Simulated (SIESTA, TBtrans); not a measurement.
## Transport through 9 atomic layers of ZnSe(001), Se-terminated, between Fe(100) leads (relaxed at zero bias, lead layers held)

A study of how the conductance of 9 atomic layers of ZnSe(001), Se-terminated, between Fe(100) leads (relaxed at zero bias, lead layers held) changes with the level of theory. The current runs along the third cell vector; the first and last atoms are layers of the leads.

Calculated with SIESTA 5.4.2 and TBtrans 5.4.2; PBE, numerical atomic orbitals (DZP), PseudoDojo norm-conserving files converted to PSML; other levels are named step by step, in the first sound run; inputs show where later runs differ.

Report form: the programs' logs are mostly left out.

## 1. Starting point

The cell holds 43 atoms: 34 Fe, 5 Se and 4 Zn. Its edges and angles: a = 4.002 Å, b = 4.002 Å, c = 37.584 Å, α = 90.0°, β = 90.0°, γ = 90.0°. Regions: left electrode layer, 12 atoms (12 Fe); scattering region, 19 atoms (10 Fe, 5 Se and 4 Zn); right electrode layer, 12 atoms (12 Fe). The structure's axis is c.

## 2. Relaxation with the leads held

The cell was put together by a script, and a conductance hangs on how the channel binds, so the channel relaxes first, in a cell of fixed length. The input lists the atoms that are held; the electrode layers are among them, since they must match the electrode run.

File RELAX.fdf:

```
SystemLabel RELAX
NumberOfAtoms 43
NumberOfSpecies 3
%block ChemicalSpeciesLabel
  1 26 Fe
  2 34 Se
  3 30 Zn
%endblock ChemicalSpeciesLabel
LatticeConstant 1.0 Ang
%block LatticeVectors
  4.002224 0.000000 0.000000
  0.000000 4.002224 0.000000
  0.000000 0.000000 37.583970
%endblock LatticeVectors
AtomicCoordinatesFormat Ang
%block AtomicCoordinatesAndAtomicSpecies
  0.000000 0.000000 0.707500 1
  2.001112 2.001112 0.707500 1
  2.001112 0.000000 2.122500 1
  0.000000 2.001112 2.122500 1
  0.000000 0.000000 3.537500 1
  2.001112 2.001112 3.537500 1
  2.001112 0.000000 4.952500 1
  0.000000 2.001112 4.952500 1
  0.000000 0.000000 6.367500 1
  2.001112 2.001112 6.367500 1
  2.001112 0.000000 7.782500 1
  0.000000 2.001112 7.782500 1
  0.000000 0.000000 9.197500 1
  2.001112 2.001112 9.197500 1
  2.001112 0.000000 10.612500 1
  0.000000 2.001112 10.612500 1
  0.000000 0.000000 12.272485 2
  2.001112 0.000000 13.725485 3
  2.001112 2.001112 15.178485 2
  0.000000 2.001112 16.631485 3
  0.000000 0.000000 18.084485 2
  2.001112 0.000000 19.537485 3
  2.001112 2.001112 20.990485 2
  0.000000 2.001112 22.443485 3
  0.000000 0.000000 23.896485 2
  2.001112 0.000000 25.556470 1
  0.000000 2.001112 25.556470 1
  0.000000 0.000000 26.971470 1
  2.001112 2.001112 26.971470 1
  2.001112 0.000000 28.386470 1
  0.000000 2.001112 28.386470 1
  0.000000 0.000000 29.801470 1
  2.001112 2.001112 29.801470 1
  2.001112 0.000000 31.216470 1
  0.000000 2.001112 31.216470 1
  0.000000 0.000000 32.631470 1
  2.001112 2.001112 32.631470 1
  2.001112 0.000000 34.046470 1
  0.000000 2.001112 34.046470 1
  0.000000 0.000000 35.461470 1
  2.001112 2.001112 35.461470 1
  2.001112 0.000000 36.876470 1
  0.000000 2.001112 36.876470 1
%endblock AtomicCoordinatesAndAtomicSpecies
%block DM.InitSpin
  1 2.50
  2 2.50
  3 2.50
  4 2.50
  5 2.50
  6 2.50
  7 2.50
  8 2.50
  9 2.50
  10 2.50
  11 2.50
  12 2.50
  13 2.50
  14 2.50
  15 2.50
  16 2.50
  26 2.50
  27 2.50
  28 2.50
  29 2.50
  30 2.50
  31 2.50
  32 2.50
  33 2.50
  34 2.50
  35 2.50
  36 2.50
  37 2.50
  38 2.50
  39 2.50
  40 2.50
  41 2.50
  42 2.50
  43 2.50
%endblock DM.InitSpin
XC.Functional GGA
XC.Authors PBE
PAO.BasisSize DZP
PAO.EnergyShift 0.01 Ry
PAO.SplitNorm 0.15
Mesh.Cutoff 200 Ry
ElectronicTemperature 1200 K
Spin polarized
MaxSCFIterations 100
SCF.MustConverge false
SCF.DM.Tolerance 0.001
SCF.H.Tolerance 0.01 eV
SCF.Mixer.Method Pulay
SCF.Mixer.Weight 0.1
SCF.Mixer.History 8
WriteMullikenPop 1
%block kgrid.MonkhorstPack
  3 0 0 0.0
  0 3 0 0.0
  0 0 1 0.0
%endblock kgrid.MonkhorstPack
MD.TypeOfRun Broyden
MD.Steps 14
MD.MaxForceTol 0.1 eV/Ang
MD.MaxDispl 0.15 Ang
Geometry.Must.Converge false
WriteForces true
WriteMDXmol true
%block Geometry.Constraints
  atom [1 -- 12]
  atom [32 -- 43]
%endblock Geometry.Constraints
```

Started as:

```sh
> OMP_NUM_THREADS=1 mpirun -n 4 siesta RELAX.fdf > relax.out
```

Elapsed: 68 min, on 4 MPI ranks of Intel Xeon Platinum 8259CL at 2.50GHz (Skylake/Cascade Lake), shared host; peak memory 1.2 GiB.

Step by step:

| step | energy less that of the first step (eV) |
| --- | --- |
| 1 | 0.0000 |
| 2 | -0.0242 |
| 3 | -0.0868 |
| 4 | -0.0859 |
| 5 | -0.1009 |
| 6 | -0.1038 |
| 7 | -0.1055 |
| 8 | -0.1112 |

The atoms that moved most (Å):

| atom | dx | dy | dz | length |
| --- | --- | --- | --- | --- |
| Zn18 | 0.000 | 0.000 | 0.078 | 0.078 |
| Zn24 | 0.000 | 0.000 | -0.078 | 0.078 |
| Fe27 | 0.000 | 0.000 | 0.072 | 0.072 |
| Fe15 | 0.000 | 0.000 | -0.059 | 0.059 |
| Fe28 | 0.000 | 0.000 | 0.051 | 0.051 |
| Fe29 | 0.000 | 0.000 | 0.043 | 0.043 |
| Fe13 | 0.000 | 0.000 | -0.036 | 0.036 |
| Se23 | 0.000 | 0.000 | -0.031 | 0.031 |

This step gave:

- free energy: -155163.8603 eV
- Fermi energy: -3.577 eV
- orbitals: 812
- largest force component on a free atom: 0.07263 eV/Å
- geometry steps: 9

Mulliken moment by element, in μB:

| element | atoms | mean | spread (r.m.s.) | least | largest |
| --- | --- | --- | --- | --- | --- |
| Fe | 34 | 2.31 | 0.20 | 2.20 | 2.87 |
| Se | 5 | 0.03 | 0.02 | 0.00 | 0.05 |
| Zn | 4 | 0.02 | 0.02 | 0.01 | 0.04 |

The atoms farthest from the mean of their element:

| atom | x, y, z (Å) | Mulliken moment (μB) |
| --- | --- | --- |
| Fe26 | 2.00, 0.00, 25.54 | 2.87 |
| Fe16 | 0.00, 2.00, 10.64 | 2.86 |
| Fe27 | 0.00, 2.00, 25.63 | 2.83 |
| Fe15 | 2.00, 0.00, 10.55 | 2.82 |
| Fe8 | 0.00, 2.00, 4.95 | 2.20 |
| Fe33 | 2.00, 2.00, 29.80 | 2.20 |
| Fe34 | 2.00, 0.00, 31.22 | 2.21 |
| Fe30 | 2.00, 0.00, 28.41 | 2.21 |

The path lists 8 of the run's 9 geometries; the energy of the last one is missing from the table. From the first geometry to the last the energy changes by -0.115 eV.

## 3. Bulk run of the lead

This step: PBE, numerical atomic orbitals (DZP), PseudoDojo norm-conserving files converted to PSML; periodic bulk run (SIESTA 5.4.2).

System of this step: principal layer of the lead. The cell holds 12 atoms: 12 Fe. Cell: a = 4.002 Å, b = 4.002 Å, c = 8.490 Å, α = 90.0°, β = 90.0°, γ = 90.0°. The structure's axis is c.

The half-infinite leads enter through self-energies, which come from the Hamiltonian of one bulk principal layer. This run also gives the lead's Fermi level, to which the junction is matched.

File ELEC.fdf:

```
SystemLabel ELEC
NumberOfAtoms 12
NumberOfSpecies 3
%block ChemicalSpeciesLabel
  1 26 Fe
  2 34 Se
  3 30 Zn
%endblock ChemicalSpeciesLabel
LatticeConstant 1.0 Ang
%block LatticeVectors
  4.002224 0.000000 0.000000
  0.000000 4.002224 0.000000
  0.000000 0.000000 8.490000
%endblock LatticeVectors
AtomicCoordinatesFormat Ang
%block AtomicCoordinatesAndAtomicSpecies
  0.000000 0.000000 0.707500 1
  2.001112 2.001112 0.707500 1
  2.001112 0.000000 2.122500 1
  0.000000 2.001112 2.122500 1
  0.000000 0.000000 3.537500 1
  2.001112 2.001112 3.537500 1
  2.001112 0.000000 4.952500 1
  0.000000 2.001112 4.952500 1
  0.000000 0.000000 6.367500 1
  2.001112 2.001112 6.367500 1
  2.001112 0.000000 7.782500 1
  0.000000 2.001112 7.782500 1
%endblock AtomicCoordinatesAndAtomicSpecies
%block DM.InitSpin
  1 2.50
  2 2.50
  3 2.50
  4 2.50
  5 2.50
  6 2.50
  7 2.50
  8 2.50
  9 2.50
  10 2.50
  11 2.50
  12 2.50
%endblock DM.InitSpin
XC.Functional GGA
XC.Authors PBE
PAO.BasisSize DZP
PAO.EnergyShift 0.01 Ry
PAO.SplitNorm 0.15
Mesh.Cutoff 300 Ry
ElectronicTemperature 300 K
Spin polarized
MaxSCFIterations 200
SCF.MustConverge true
SCF.DM.Tolerance 0.0001
SCF.H.Tolerance 0.001 eV
SCF.Mixer.Method Pulay
SCF.Mixer.Weight 0.05
SCF.Mixer.History 10
WriteMullikenPop 1
%block kgrid.MonkhorstPack
  6 0 0 0.0
  0 6 0 0.0
  0 0 12 0.0
%endblock kgrid.MonkhorstPack
Diag.ParallelOverK true
TS.HS.Save true
TS.DE.Save true
```

Started as:

```sh
> OMP_NUM_THREADS=1 mpirun -n 4 siesta ELEC.fdf > periodic.lead.out
```

The job ended after 3.3 min (4 MPI ranks; peak memory 1 GiB).

This step gave:

- free energy: -40915.9490 eV
- Fermi energy: -4.727 eV
- orbitals: 228
- largest coupling past the next principal layer: 0 eV

Mulliken moment by atom:

| atom | Mulliken moment (μB) |
| --- | --- |
| Fe1 | 2.22 |
| Fe2 | 2.22 |
| Fe3 | 2.22 |
| Fe4 | 2.22 |
| Fe5 | 2.22 |
| Fe6 | 2.22 |
| Fe7 | 2.22 |
| Fe8 | 2.22 |
| Fe9 | 2.22 |
| Fe10 | 2.22 |
| Fe11 | 2.22 |
| Fe12 | 2.22 |

SIESTA lists orbital radii in bohr. The longest on the lead's atoms, 6.58 bohr, is 3.48 Å, so two such orbitals overlap up to 6.96 Å; the nearest atoms of layers two apart are 10.11 Å apart. The projectors of the pseudopotentials let the Hamiltonian reach a little farther than the overlap.

The open system couples each principal layer to its neighbours alone. The stored Hamiltonian has no element past the next layer.

## 4. The junction at zero bias, case PBE, DZP, periodic

This step: PBE, numerical atomic orbitals (DZP), PseudoDojo norm-conserving files converted to PSML; periodic run of the junction (SIESTA 5.4.2).

System of this step: 9 atomic layers of ZnSe(001), Se-terminated, between Fe(100) leads as built, then relaxed. The cell holds 43 atoms: 34 Fe, 5 Se and 4 Zn. Cell: a = 4.002 Å, b = 4.002 Å, c = 37.584 Å, α = 90.0°, β = 90.0°, γ = 90.0°. Regions: left electrode layer, 12 atoms (12 Fe); scattering region, 19 atoms (10 Fe, 5 Se and 4 Zn); right electrode layer, 12 atoms (12 Fe). The structure's axis is c.

The junction runs as a periodic cell, and its Hamiltonian is saved for the transmission.

File DEV.fdf:

```
SystemLabel DEV
NumberOfAtoms 43
NumberOfSpecies 3
%block ChemicalSpeciesLabel
  1 26 Fe
  2 34 Se
  3 30 Zn
%endblock ChemicalSpeciesLabel
LatticeConstant 1.0 Ang
%block LatticeVectors
  4.002224 0.000000 0.000000
  0.000000 4.002224 0.000000
  0.000000 0.000000 37.583970
%endblock LatticeVectors
AtomicCoordinatesFormat Ang
%block AtomicCoordinatesAndAtomicSpecies
  0.000000 0.000000 0.707500 1
  2.001112 2.001112 0.707500 1
  2.001112 0.000000 2.122500 1
  0.000000 2.001112 2.122500 1
  0.000000 0.000000 3.537500 1
  2.001112 2.001112 3.537500 1
  2.001112 0.000000 4.952500 1
  0.000000 2.001112 4.952500 1
  0.000000 0.000000 6.367500 1
  2.001112 2.001112 6.367500 1
  2.001112 0.000000 7.782500 1
  0.000000 2.001112 7.782500 1
  -0.000000 -0.000000 9.161392 1
  2.001112 2.001112 9.172107 1
  2.001112 -0.000000 10.553840 1
  0.000000 2.001112 10.635378 1
  -0.000000 0.000000 12.293785 2
  2.001112 0.000000 13.803257 3
  2.001112 2.001112 15.209587 2
  0.000000 2.001112 16.645211 3
  0.000000 -0.000000 18.083360 2
  2.001112 0.000000 19.522650 3
  2.001112 2.001112 20.959027 2
  -0.000000 2.001112 22.365798 3
  0.000000 0.000000 23.877209 2
  2.001112 0.000000 25.544329 1
  -0.000000 2.001112 25.628856 1
  0.000000 0.000000 27.022360 1
  2.001112 2.001112 27.014177 1
  2.001112 0.000000 28.410530 1
  0.000000 2.001112 28.411640 1
  0.000000 0.000000 29.801470 1
  2.001112 2.001112 29.801470 1
  2.001112 0.000000 31.216470 1
  0.000000 2.001112 31.216470 1
  0.000000 0.000000 32.631470 1
  2.001112 2.001112 32.631470 1
  2.001112 0.000000 34.046470 1
  0.000000 2.001112 34.046470 1
  0.000000 0.000000 35.461470 1
  2.001112 2.001112 35.461470 1
  2.001112 0.000000 36.876470 1
  0.000000 2.001112 36.876470 1
%endblock AtomicCoordinatesAndAtomicSpecies
%block DM.InitSpin
  1 2.50
  2 2.50
  3 2.50
  4 2.50
  5 2.50
  6 2.50
  7 2.50
  8 2.50
  9 2.50
  10 2.50
  11 2.50
  12 2.50
  13 2.50
  14 2.50
  15 2.50
  16 2.50
  26 2.50
  27 2.50
  28 2.50
  29 2.50
  30 2.50
  31 2.50
  32 2.50
  33 2.50
  34 2.50
  35 2.50
  36 2.50
  37 2.50
  38 2.50
  39 2.50
  40 2.50
  41 2.50
  42 2.50
  43 2.50
%endblock DM.InitSpin
XC.Functional GGA
XC.Authors PBE
PAO.BasisSize DZP
PAO.EnergyShift 0.01 Ry
PAO.SplitNorm 0.15
Mesh.Cutoff 300 Ry
ElectronicTemperature 300 K
Spin polarized
MaxSCFIterations 200
SCF.MustConverge true
SCF.DM.Tolerance 0.0001
SCF.H.Tolerance 0.001 eV
SCF.Mixer.Method Pulay
SCF.Mixer.Weight 0.05
SCF.Mixer.History 10
WriteMullikenPop 1
%block kgrid.MonkhorstPack
  6 0 0 0.0
  0 6 0 0.0
  0 0 2 0.0
%endblock kgrid.MonkhorstPack
%block TS.Elecs
  Left
  Right
%endblock TS.Elecs
%block TS.Elec.Left
  HS ELEC.TSHS
  DM-init bulk
  chemical-potential Left
  semi-inf-direction -A3
  electrode-position 1
  bulk true
  Eta 0.0001 eV
  Out-of-core true
  tbt.Out-of-core false
%endblock TS.Elec.Left
%block TS.Elec.Right
  HS ELEC.TSHS
  DM-init bulk
  chemical-potential Right
  semi-inf-direction +A3
  electrode-position end -1
  bulk true
  Eta 0.0001 eV
  Out-of-core true
  tbt.Out-of-core false
%endblock TS.Elec.Right
%block TS.ChemPots
  Left
  Right
%endblock TS.ChemPots
%block TS.ChemPot.Left
  mu V/2
  contour.eq
    begin
      C-Left
      T-Left
    end
%endblock TS.ChemPot.Left
%block TS.Contour.C-Left
  part circle
  from -150.0 eV + V/2 to -10 kT + V/2
  points 40
  method g-legendre
%endblock TS.Contour.C-Left
%block TS.Contour.T-Left
  part tail
  from prev to inf
  points 10
  method g-fermi
%endblock TS.Contour.T-Left
%block TS.ChemPot.Right
  mu -V/2
  contour.eq
    begin
      C-Right
      T-Right
    end
%endblock TS.ChemPot.Right
%block TS.Contour.C-Right
  part circle
  from -150.0 eV - V/2 to -10 kT - V/2
  points 40
  method g-legendre
%endblock TS.Contour.C-Right
%block TS.Contour.T-Right
  part tail
  from prev to inf
  points 10
  method g-fermi
%endblock TS.Contour.T-Right
TS.Elecs.Neglect.Principal true
TS.Contours.Eq.Pole 2.5 eV
%block TS.Contours.nEq
  neq
%endblock TS.Contours.nEq
%block TS.Contour.nEq.neq
  part line
  from -|V|/2 - 5 kT to |V|/2 + 5 kT
  delta 0.02 eV
  method mid-rule
%endblock TS.Contour.nEq.neq
Diag.ParallelOverK true
SaveElectrostaticPotential true
DM.UseSaveDM true
SolutionMethod diagon
TS.HS.Save true
```

Started as:

```sh
> OMP_NUM_THREADS=1 mpirun -n 4 siesta DEV.fdf > periodic.scf0.out
```

Run time: 87 min. Hardware: 4 MPI ranks; peak memory 1.8 GiB.

Numbers from this step:

```
free energy  : -155162.9066 eV
Fermi energy : -3.568 eV
orbitals     : 812
```

Mulliken moment by element, in μB:

| element | atoms | mean | spread (r.m.s.) | least | largest |
| --- | --- | --- | --- | --- | --- |
| Fe | 34 | 2.33 | 0.22 | 2.19 | 2.93 |
| Se | 5 | 0.02 | 0.02 | 0.01 | 0.04 |
| Zn | 4 | 0.02 | 0.02 | 0.01 | 0.04 |

The atoms farthest from the mean of their element:

| atom | x, y, z (Å) | Mulliken moment (μB) |
| --- | --- | --- |
| Fe26 | 2.00, 0.00, 25.54 | 2.93 |
| Fe16 | 0.00, 2.00, 10.64 | 2.92 |
| Fe27 | 0.00, 2.00, 25.63 | 2.87 |
| Fe15 | 2.00, 0.00, 10.55 | 2.87 |
| Fe42 | 2.00, 0.00, 36.88 | 2.19 |
| Fe43 | 0.00, 2.00, 36.88 | 2.19 |
| Fe3 | 2.00, 0.00, 2.12 | 2.21 |
| Fe29 | 2.00, 2.00, 27.01 | 2.46 |

This run is periodic; the leads' self-energies come in only at the next step.

(Part 1 of 2 ends here.)

[Logs are printed without paths, hosts, clocks, repeated set-up lines and the standing remarks that a program may print on its own settings, such as how far it seeks lower states.]

[Hosts, paths, dates, database ids (printed as entryN), source tags and the programs' standing remarks are cut or masked in the printed files.]
